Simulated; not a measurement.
# Effective band structure of Be10PdCo (Co on 50 % of the Pd sites, one arrangement)

Aim: the bands of Be10PdCo (Co on 50 % of the Pd sites, one arrangement) unfolded onto the small cell's zone, to see what the second element does to them. Spin–orbit coupling is left out of the bands unless a step names it.

Method: DFT, PBEsol, plane-wave PAW, default files, scalar-relativistic.

Report form: the programs' logs are mostly left out.

The structure was built from a prototype and need not be the compound's stable phase.

**1. The structure**

The structure is tetragonal, space group P-4m2 (No. 115). Conventional cell: a = 4.134 Å, b = 4.134 Å, c = 5.846 Å, α = 90.00°, β = 90.00°, γ = 90.00°. Nearest to Co lie 16 Be at 2.42 to 2.53 Å. Pd has 16 Be at 2.42 to 2.53 Å nearest. Nearest to Be lie 9 Be at 2.06 to 2.42 Å and 2 Pd at 2.42 Å and 1 Co at 2.42 Å. Be has 9 Be at 2.06 to 2.42 Å and 2 Co at 2.42 Å and 1 Pd at 2.42 Å nearest. Nearest to Be lie 12 Be at 2.42 Å and 2 Co at 2.53 Å and 2 Pd at 2.53 Å. It derives from Be5Pd. How the cell was made: substitutional alloy; site: Pd; solute: Co; fraction 0.5; sites picked by the rule 'random', which a small cell need not show; lattice typed at the start. Farther neighbours are not listed.

**2. Relaxing the atoms**

Atoms near a foreign or missing neighbour move off the ideal sites, so they are relaxed first.

input.yaml

```yaml
crystal:
  lattice:
    - [5.8458443897, 0.0, 0.0]
    - [0.0, 5.8458443897, 0.0]
    - [0.0, 0.0, 5.8458443897]
  atoms:
    - { symbol: Co, position: [0.0, 0.0, 0.0], spin: 2.0 }
    - { symbol: Co, position: [0.5, 0.5, 0.0], spin: 2.0 }
    - { symbol: Pd, position: [0.5, 0.0, 0.5] }
    - { symbol: Pd, position: [0.0, 0.5, 0.5] }
    - { symbol: Be, position: [0.37538555, 0.37538555, 0.37538555] }
    - { symbol: Be, position: [0.87538555, 0.87538555, 0.37538555] }
    - { symbol: Be, position: [0.87538555, 0.37538555, 0.87538555] }
    - { symbol: Be, position: [0.37538555, 0.87538555, 0.87538555] }
    - { symbol: Be, position: [0.37538555, 0.62461445, 0.62461445] }
    - { symbol: Be, position: [0.87538555, 0.12461445, 0.62461445] }
    - { symbol: Be, position: [0.87538555, 0.62461445, 0.12461445] }
    - { symbol: Be, position: [0.37538555, 0.12461445, 0.12461445] }
    - { symbol: Be, position: [0.62461445, 0.62461445, 0.37538555] }
    - { symbol: Be, position: [0.12461445, 0.12461445, 0.37538555] }
    - { symbol: Be, position: [0.12461445, 0.62461445, 0.87538555] }
    - { symbol: Be, position: [0.62461445, 0.12461445, 0.87538555] }
    - { symbol: Be, position: [0.62461445, 0.37538555, 0.62461445] }
    - { symbol: Be, position: [0.12461445, 0.87538555, 0.62461445] }
    - { symbol: Be, position: [0.12461445, 0.37538555, 0.12461445] }
    - { symbol: Be, position: [0.62461445, 0.87538555, 0.12461445] }
    - { symbol: Be, position: [0.75, 0.75, 0.75] }
    - { symbol: Be, position: [0.25, 0.25, 0.75] }
    - { symbol: Be, position: [0.25, 0.75, 0.25] }
    - { symbol: Be, position: [0.75, 0.25, 0.25] }
magnetization:
  spin_polarized: true
kpoints:
  mp_grid: { grid: [6, 6, 6] }
scf:
  occupations: { method: fermi_dirac, width: 0.05 }
  n_extra_bands: 25
hamiltonian:
  xc: pbesol
  pseudopotentials: { kind: paw }
output:
  forces: true
relax:
  f_tol: 0.04
  max_steps: 40
```

Command:

```
> dft run input.yaml --threads 8 --pin off --max-ram 12288MiB --backend cpu --events-out ev --progress --plain --runs-dir out
```

Elapsed: 2.3 min, on 8 threads of Arm Neoverse N1, shared host; peak memory 1.6 GiB; 17 min of CPU time.

Step by step:

| step | energy less that of the first step (eV) | largest force component (eV/Å) |
| --- | --- | --- |
| 1 | 0.0000 | 0.5046 |
| 2 | -0.2391 | 0.2316 |
| 3 | -0.2955 | 0.0106 |
| 4 | -0.2955 | 0.0106 |

The run keeps the 16 symmetry operations that it works with, so distortions that break them were not tested.

The atoms that moved most (Å):

| atom | dx | dy | dz | length |
| --- | --- | --- | --- | --- |
| Be21 | 0.000 | 0.000 | 0.079 | 0.079 |
| Be22 | 0.000 | 0.000 | 0.079 | 0.079 |
| Be23 | 0.000 | 0.000 | -0.079 | 0.079 |
| Be24 | 0.000 | 0.000 | -0.079 | 0.079 |
| Be10 | 0.015 | -0.015 | 0.048 | 0.053 |
| Be18 | -0.015 | 0.015 | 0.048 | 0.053 |
| Be17 | -0.015 | 0.015 | 0.048 | 0.053 |
| Be9 | 0.015 | -0.015 | 0.048 | 0.053 |

This step gave:

```yaml
free_energy: -25812.9691 eV
energy_at_zero_smearing: -25812.9490 eV
smearing_term_ts: 0.04014 eV
fermi_energy: 10.68 eV
symmetry_operations: 16
```

The relaxation ends 12 meV an atom lower, with a largest force component of 0.011 eV/Å. No moment survives the cycle: this start ends non-magnetic.

**3. Effective bands**

The supercell folds the bands of 4 small cells together. Projecting each state on the small cell's wave vectors undoes that and gives the initial-state part of what angle-resolved photoemission maps, without matrix elements.

input.yaml

```yaml
crystal:
  lattice:
    - [5.8458443897, 0.0, 0.0]
    - [0.0, 5.8458443897, 0.0]
    - [0.0, 0.0, 5.8458443897]
  atoms:
    - { symbol: Co, position: [0.0, 0.0, 0.0], spin: 2.0 }
    - { symbol: Co, position: [0.5, 0.5, 0.0], spin: 2.0 }
    - { symbol: Pd, position: [0.5, 0.0, 0.5] }
    - { symbol: Pd, position: [0.0, 0.5, 0.5] }
    - { symbol: Be, position: [0.3780152597, 0.3780152597, 0.3671564809] }
    - { symbol: Be, position: [0.8780152597, 0.8780152597, 0.3671564809] }
    - { symbol: Be, position: [0.8721265233, 0.3721265233, 0.881741183] }
    - { symbol: Be, position: [0.3721265233, 0.8721265233, 0.881741183] }
    - { symbol: Be, position: [0.3780152597, 0.6219847403, 0.6328435191] }
    - { symbol: Be, position: [0.8780152597, 0.1219847403, 0.6328435191] }
    - { symbol: Be, position: [0.8721265233, 0.6278734767, 0.118258817] }
    - { symbol: Be, position: [0.3721265233, 0.1278734767, 0.118258817] }
    - { symbol: Be, position: [0.6219847403, 0.6219847403, 0.3671564809] }
    - { symbol: Be, position: [0.1219847403, 0.1219847403, 0.3671564809] }
    - { symbol: Be, position: [0.1278734767, 0.6278734767, 0.881741183] }
    - { symbol: Be, position: [0.6278734767, 0.1278734767, 0.881741183] }
    - { symbol: Be, position: [0.6219847403, 0.3780152597, 0.6328435191] }
    - { symbol: Be, position: [0.1219847403, 0.8780152597, 0.6328435191] }
    - { symbol: Be, position: [0.1278734767, 0.3721265233, 0.118258817] }
    - { symbol: Be, position: [0.6278734767, 0.8721265233, 0.118258817] }
    - { symbol: Be, position: [0.75, 0.75, 0.7634999154] }
    - { symbol: Be, position: [0.25, 0.25, 0.7634999154] }
    - { symbol: Be, position: [0.25, 0.75, 0.2365000846] }
    - { symbol: Be, position: [0.75, 0.25, 0.2365000846] }
magnetization:
  spin_polarized: true
kpoints:
  mp_grid: { grid: [6, 6, 6] }
scf:
  occupations: { method: fermi_dirac, width: 0.05 }
  n_extra_bands: 25
hamiltonian:
  xc: pbesol
  pseudopotentials: { kind: paw }
output:
  forces: true
  stress: true
  efg: { contact_densities: true }
  dos:
    projected:
      site_lists:
        Co1: [0, 1]
        Pd3: [2, 3]
        Be5: [4, 5, 8, 9, 12, 13, 16, 17]
        Be7: [6, 7, 10, 11, 14, 15, 18, 19]
        Be21: [20, 21, 22, 23]
    de: 0.05
    e_range: [-30, 12]
    method: { smearing: { sigma: 0.1, scheme: gaussian } }
  eigenstates:
    kpoints:
      - [0.0, 0.0, 0.0]
      - [0.0, 0.0, -0.1]
      - [0.0, 0.0, -0.2]
      - [0.0, 0.0, -0.3]
      - [0.0, 0.0, -0.4]
      - [0.0, 0.0, -0.5]
      # [... 33 more points ...]
      - [0.25, 0.0, 0.0]
      - [0.125, 0.0, 0.0]
    e_range: [-9.0, 4.0]
    unfold: { supercell_matrix: [[-1, 1, 1], [1, -1, 1], [1, 1, -1]] }
```

The job ended after 1.8 min (8 threads; peak memory 1.6 GiB).

This step gave:

- pressure: 0.1287 GPa
- zero of energy: Fermi level
- share of occupied states in no projected shell: 0.1935 of the occupied states in the window
- DOS at the Fermi level: 4.944 states/eV/cell

A(k,E), total, spin up over k along the path and E. Zero: Fermi level.

Values in eV⁻¹, 12 rows by 16 columns, each cell a mean:
```
0.16 0.40 0.06 0.03 0.04 0.28 0.43 0.93 0.39 0.07 0.16 0.54 0.47 0.70 0.05 0.04
0.56 0.69 0.88 0.63 0.76 0.77 0.06 0.50 0.70 0.59 0.20 0.06 0.05 0.27 0.94 0.68
2.39 1.40 0.34 0.53 0.43 0.20 0.28 0.64 1.75 2.34 1.87 0.58 0.11 0.37 0.98 0.53
0.28 1.23 1.12 0.88 0.93 1.37 1.93 1.38 0.65 0.30 0.90 1.94 2.03 1.67 1.04 0.90
0.96 1.33 2.30 1.97 2.23 1.90 1.21 1.32 1.01 0.96 0.96 1.14 1.62 1.52 1.40 2.08
0.72 0.92 1.01 0.86 0.81 1.22 1.25 1.17 0.78 0.63 1.18 1.59 1.63 1.42 1.64 1.02
1.96 1.56 1.68 2.58 1.67 1.25 1.76 1.90 1.90 2.01 1.59 1.22 0.91 0.89 0.52 1.73
2.14 2.05 1.49 1.04 1.52 1.21 0.79 0.96 2.09 2.23 1.83 1.63 1.70 1.22 0.89 1.39
0.35 0.70 1.32 0.90 0.76 0.38 0.99 1.47 0.46 0.33 0.77 0.36 0.27 1.06 1.67 0.93
0.08 0.07 0.15 0.92 1.26 2.18 1.13 0.10 0.09 0.07 0.15 0.57 0.09 0.71 1.96 1.09
0.03 0.02 0.05 0.75 0.94 0.63 0.52 0.03 0.03 0.04 0.03 0.38 1.67 1.42 0.30 0.96
0.01 0.01 0.49 0.28 0.04 0.04 0.50 0.21 0.01 0.01 0.01 0.64 0.31 0.06 0.03 0.04
```
Columns: k along the path (Å⁻¹) from 0 to 4.82 (not evenly spaced); rows upwards: E (eV) from -8.7 to 2.56.

A(k,E), total, spin dn over k along the path and E. Zero: Fermi level.

Ten even steps from '_' (0.01 eV⁻¹) to '@' (3.77 eV⁻¹), each cell a mean:
```
__..__________________::..::__::________..::--..::..________
____::____________________::==____________________::________
____..--::________::--______..______________________--______
##::____::--------..______..--====##==..____________::------
**@@==____........________::__::##**####--__________----....
____##**::______..::::..::....++..__::::==++......::..::--..
______--..::----::::--++**====..______------**++++==--....--
......::==::....::--==**++==--........::--==**##**==----::..
------++########%%##==....::----------::::::::----==----####
____::--==::....--::==--====::....__..::::======----++**--..
::::::....----::..----::::::::::::::..--==------------::--::
====----++##@@##++::::==++++++++++++**++----....::::....--##
******==----====::::--------====++++==--::------::::..__::==
**++====--::::--++------......==++****++++========--::--==--
----====--::....::--......--++++==--====::----==----....--..
__....--==--::::..____..::++--..______..::______..------::::
________..--::..::--::==**::____________::________::++++::..
____________--====++##++..________________::______..**++====
______________--======::__________________..::__::**----==--
____________--::..____::____________________--****..______::
__________::____________::__________________--::____________
________....____________..::______________::________________
```
Columns: k along the path (Å⁻¹) from 0 to 4.82 (not evenly spaced); rows upwards: E (eV) from -8.7 to 2.56.

Peaks of A(k,E) at the labelled points: for each region the eleven nearest the zero at most, each over 6 % of that point's highest, and the highest may be left out; weight and spread sum the levels within three half widths or 0.3 eV, so near peaks share levels. Peaks of the spectral function, the first 40 of 64 rows:

| point | weight on | E (eV) | A (1/eV) | weight near the peak | rms spread of levels (eV) |
| --- | --- | --- | --- | --- | --- |
| Γ | total | -4.6 | 12.64 | 3.117 | 0 |
| Γ | total | -4.1 | 6.525 | 2.063 | 0.059 |
| Γ | total | -3.68 | 6.517 | 1.464 | 0 |
| Γ | total | -3.18 | 8.372 | 2.038 | 0.029 |
| Γ | total | -2.8 | 3.794 | 0.832 | 0 |
| Γ | total | -1.82 | 4.822 | 1.931 | 0.13 |
| Γ | total | -1.56 | 3.681 | 1.931 | 0.13 |
| Γ | total | -0.6 | 1.533 | 0.339 | 0 |
| Γ | total | 0.38 | 7.148 | 5.122 | 0.102 |
| Γ | total | 0.62 | 15.65 | 5.854 | 0.145 |
| Γ | total | 0.86 | 4.375 | 4.486 | 0.098 |
| X | total | -4.6 | 3.825 | 0.883 | 0 |
| X | total | -4 | 6.1 | 1.937 | 0.058 |
| X | total | -3.68 | 3.657 | 0.536 | 0 |
| X | total | -3.38 | 16.1 | 3.962 | 0.01 |
| X | total | -2.8 | 5.085 | 1.168 | 0 |
| X | total | -1.82 | 11.9 | 4.069 | 0.12 |
| X | total | -1.56 | 5.835 | 4.069 | 0.12 |
| X | total | -0.6 | 6.754 | 1.661 | 0 |
| X | total | 0.38 | 2.83 | 0.878 | 0.104 |
| X | total | 0.62 | 1.728 | 2.146 | 0.223 |
| X | total | 0.88 | 5.233 | 1.514 | 0.098 |
| U | total | -2.92 | 6.686 | 1.829 | 0.032 |
| U | total | -2.08 | 5.949 | 2.66 | 0.119 |
| U | total | -1.86 | 6.524 | 2.66 | 0.119 |
| U | total | -1.52 | 7.089 | 2.725 | 0.07 |
| U | total | -1.4 | 7.407 | 2.725 | 0.07 |
| U | total | -0.76 | 2.907 | 1.941 | 0.129 |
| U | total | -0.48 | 5.841 | 2.365 | 0.182 |
| U | total | -0.22 | 2.244 | 1.797 | 0.119 |
| U | total | 0.96 | 0.565 | 0.08 | 0 |
| U | total | 1.46 | 7.577 | 1.891 | 0 |
| U | total | 2.1 | 0.616 | 0.119 | 0 |
| K | total | -3.82 | 7.12 | 1.816 | 0.019 |
| K | total | -3.08 | 7.529 | 2.029 | 0.026 |
| K | total | -2.38 | 6.25 | 2.004 | 0.055 |
| K | total | -1.74 | 5.249 | 2.245 | 0.149 |
| K | total | -1.44 | 5.065 | 2.078 | 0.147 |
| K | total | -1.16 | 4.721 | 2.718 | 0.223 |
| K | total | -0.88 | 3.541 | 2.302 | 0.199 |

The DOS has structure finer than the step of the table below, so its rows give means over 1 eV, whole bins alone (the curve runs from -11.8 to 7.28 eV). Peaks (eV: height): total -4.6: 14.8, -1.7: 14.1, -1.1: 17.5, -0.8: 16.9; Be 2s -7.0: 4.49, -6.5: 4.88, -6.0: 4.79, -5.7: 4.94; Pd 4d -4.6: 9.34, -4.3: 6.97, -3.7: 7.81; Co 3d -1.1: 10.9; Be 2p* -0.8: 4.40, 4.4: 5.59, 5.1: 5.96, 6.0: 5.39.

* holds the states left over by the projection beside any projected weight of its own, shared among the starred shells. The DOS by E, zero at the Fermi level; means over each step; 7 of 9 lines; values in states/eV/cell:

| E (eV) | total | Be 2s | Pd 4d | Co 3d | Be 2p* | Co 4s | Pd 5p* |
| --- | --- | --- | --- | --- | --- | --- | --- |
| -11 | 0 | 0 | 0 | 0 | 0 | 0 | 0 |
| -10 | 0.635 | 0.557 | 5.1e-4 | 9.5e-5 | 0.00715 | 0.0594 | 0.00130 |
| -9 | 2.01 | 1.74 | 0.0160 | 0.00274 | 0.0327 | 0.186 | 0.00747 |
| -8 | 3.33 | 2.76 | 0.121 | 0.0199 | 0.0813 | 0.296 | 0.0166 |
| -7 | 4.33 | 3.41 | 0.452 | 0.0585 | 0.144 | 0.214 | 0.0247 |
| -6 | 6.96 | 4.25 | 1.93 | 0.174 | 0.358 | 0.151 | 0.0461 |
| -5 | 9.61 | 2.94 | 5.02 | 0.313 | 0.782 | 0.389 | 0.0829 |
| -4 | 10.5 | 2.20 | 5.91 | 0.570 | 1.17 | 0.448 | 0.120 |
| -3 | 10.9 | 3.13 | 3.30 | 1.55 | 2.16 | 0.300 | 0.219 |
| -2 | 10.8 | 1.58 | 1.48 | 4.29 | 2.63 | 0.293 | 0.264 |
| -1 | 14.8 | 1.61 | 0.644 | 8.06 | 3.62 | 0.128 | 0.363 |
| 0 | 5.50 | 0.610 | 0.161 | 1.86 | 2.34 | 0.0606 | 0.235 |
| 1 | 3.07 | 0.586 | 0.175 | 0.831 | 1.21 | 0.0241 | 0.121 |
| 2 | 4.14 | 0.572 | 0.169 | 0.685 | 2.23 | 0.0289 | 0.223 |
| 3 | 3.24 | 0.795 | 0.108 | 0.375 | 1.62 | 0.0264 | 0.162 |
| 4 | 6.74 | 1.65 | 0.114 | 0.410 | 3.67 | 0.157 | 0.368 |
| 5 | 6.36 | 1.34 | 0.0975 | 0.229 | 3.86 | 0.0587 | 0.386 |
| 6 | 7.49 | 2.25 | 0.101 | 0.208 | 3.94 | 0.205 | 0.394 |

This run's widths, added to any smearing of the DOS itself: Gaussian 0.35 eV, Lorentzian 0.1 eV plus 0.08 an eV of depth. The intensity by binding energy, zero at the Fermi level; values in % of the maximum within 13 eV:

| binding energy (eV) | 21.2 eV | 100 eV | 1486.7 eV | 9251.7 eV |
| --- | --- | --- | --- | --- |
| -1.0 | 2.00 | 1.41 | 1.53 | 1.29 |
| -0.5 | 3.31 | 2.74 | 2.42 | 1.92 |
| 0.0 | 19.4 | 18.3 | 10.8 | 7.60 |
| 0.5 | 50.9 | 64.0 | 34.3 | 20.3 |
| 1.0 | 64.9 | 99.3 | 52.5 | 27.5 |
| 1.5 | 59.3 | 76.1 | 48.7 | 33.1 |
| 2.0 | 58.9 | 50.6 | 48.7 | 41.3 |
| 2.5 | 68.7 | 32.7 | 53.9 | 50.2 |
| 3.0 | 81.1 | 24.4 | 65.1 | 62.1 |
| 3.5 | 99.0 | 19.9 | 93.8 | 86.6 |
| 4.0 | 90.0 | 14.5 | 92.1 | 89.8 |
| 4.5 | 95.2 | 12.4 | 99.8 | 99.8 |
| 5.0 | 83.1 | 11.3 | 77.3 | 76.0 |
| 5.5 | 71.6 | 10.5 | 54.1 | 52.6 |
| 6.0 | 59.6 | 8.78 | 35.7 | 36.8 |
| 6.5 | 47.1 | 7.11 | 21.7 | 26.0 |
| 7.0 | 38.4 | 5.91 | 14.2 | 21.1 |
| 7.5 | 31.8 | 4.94 | 9.75 | 18.5 |
| 8.0 | 26.0 | 4.05 | 6.86 | 16.0 |
| 8.5 | 21.3 | 3.32 | 4.93 | 13.1 |
| 9.0 | 16.7 | 2.60 | 3.59 | 10.4 |
| 9.5 | 11.9 | 1.87 | 2.57 | 7.55 |
| 10.0 | 7.11 | 1.14 | 1.71 | 4.55 |
| 10.5 | 3.75 | 0.624 | 1.13 | 2.43 |
| 11.0 | 2.31 | 0.402 | 0.841 | 1.52 |
| 11.5 | - | 0.297 | 0.674 | 1.10 |

Maxima picked by a test of local sharpness, so broad peaks and shoulders can be missing; peaks within 0.45 eV of a curve's cut are left out. Valence peaks, by row:

| photon energy (eV) | binding energy (eV) | height (% of the maximum within 13 eV) | main shell | its share (%) |
| --- | --- | --- | --- | --- |
| 21.2 | 4.55 | 95.49 | Pd 4d | 70.06 |
| 21.2 | 3.6 | 100 | Pd 4d | 63.86 |
| 21.2 | 1 | 64.97 | Co 3d | 32.94 |
| 100 | 1.05 | 100 | Co 3d | 96.73 |
| 1487 | 4.5 | 100 | Pd 4d | 94.24 |
| 1487 | 3.65 | 97.94 | Pd 4d | 92.41 |
| 1487 | 1.75 | 49.18 | Co 3d | 48.14 |
| 1487 | 1.1 | 53.29 | Co 3d | 69.78 |
| 9252 | 4.5 | 100 | Pd 4d | 76.1 |
| 9252 | 3.7 | 90.79 | Pd 4d | 80.5 |

Shapes are the site's partial DOS without matrix elements, which overweights lines from ligand s bands. Intensity against emission energy less the core level's binding energy, zero at the Fermi level; read off at these points; values in % of the unpolarised maximum:

| emission energy less the core level's binding energy (eV) | Co L-alpha | Pd L-beta2 |
| --- | --- | --- |
| -11.50 | 0.261 | 5.01 |
| -11.00 | 0.295 | 5.83 |
| -10.50 | 0.337 | 6.88 |
| -10.00 | 0.392 | 8.24 |
| -9.50 | 0.468 | 10.1 |
| -9.00 | 0.579 | 12.5 |
| -8.50 | 0.742 | 15.9 |
| -8.00 | 0.985 | 20.5 |
| -7.50 | 1.33 | 26.8 |
| -7.00 | 1.81 | 35.3 |
| -6.50 | 2.51 | 46.4 |
| -6.00 | 3.54 | 60.1 |
| -5.50 | 4.85 | 75.2 |
| -5.00 | 5.97 | 89.0 |
| -4.50 | 7.59 | 98.0 |
| -4.12 | 10.1 | 100.0 |
| -4.00 | 11.1 | 99.6 |
| -3.50 | 16.9 | 93.6 |
| -3.00 | 24.9 | 82.0 |
| -2.50 | 37.6 | 68.3 |
| -2.00 | 59.2 | 55.1 |
| -1.50 | 85.7 | 43.5 |
| -1.00 | 99.3 | 33.9 |
| -0.50 | 71.2 | 26.0 |
| 0.00 | 30.2 | 19.7 |
| 0.50 | 9.79 | 15.0 |
| 1.00 | 4.71 | 11.6 |

Sums over each group's atoms; left-over states aren't shared out by site. Site centres, by row:

| group | element | shell | occupied states | centre of occupied part (eV) | centre up to the window's top (eV) |
| --- | --- | --- | --- | --- | --- |
| Co1 | Co | 4s | 2.507 | -4.936 | -2.983 |
| Co1 | Co | 3d | 16.62 | -1.607 | -0.937 |
| Pd3 | Pd | 5s | 0.05995 | -8.14 | -7.888 |
| Pd3 | Pd | 4d | 19 | -4.089 | -3.771 |
| Be5 | Be | 2s | 10.16 | -5.233 | -2.858 |
| Be7 | Be | 2s | 10.14 | -5.252 | -2.896 |
| Be21 | Be | 2s | 4.346 | -5.483 | -2.123 |

Window up to 7.3 eV. Shell moments, by row:

| element | shell | occupied states an atom | centre of occupied part (eV) | rms width of occupied part (eV) | centre up to the window's top (eV) | rms width up to the window's top (eV) |
| --- | --- | --- | --- | --- | --- | --- |
| Be | 2s | 1.233 | -5.285 | 2.44 | -2.726 | 4.907 |
| Co | 4s | 1.253 | -4.936 | 2.465 | -2.983 | 4.568 |
| Co | 4p* | 0.6446 | -2.332 | 1.792 | 2.019 | 3.852 |
| Co | 3d | 8.311 | -1.607 | 1.152 | -0.937 | 2.012 |
| Pd | 5p* | 0.6528 | -2.385 | 1.851 | 1.979 | 3.889 |
| Pd | 4d | 9.499 | -4.089 | 1.334 | -3.771 | 2.025 |
| Be | 2p* | 0.6292 | -2.242 | 1.684 | 2.09 | 3.788 |

(Part 1 of 3 ends here.)

[Logs are printed without paths, hosts, clocks, repeated set-up lines and the standing remarks that a program may print on its own settings, such as how far it seeks lower states.]

[Hosts, paths, dates, database ids (printed as entryN), source tags and the programs' standing remarks are cut or masked in the printed files.]

[Maps of the electrostatic potential energy from the program leave out the sawtooth potential of an applied field or a dipole correction, so their vacuum need not be flat; work functions include it.]
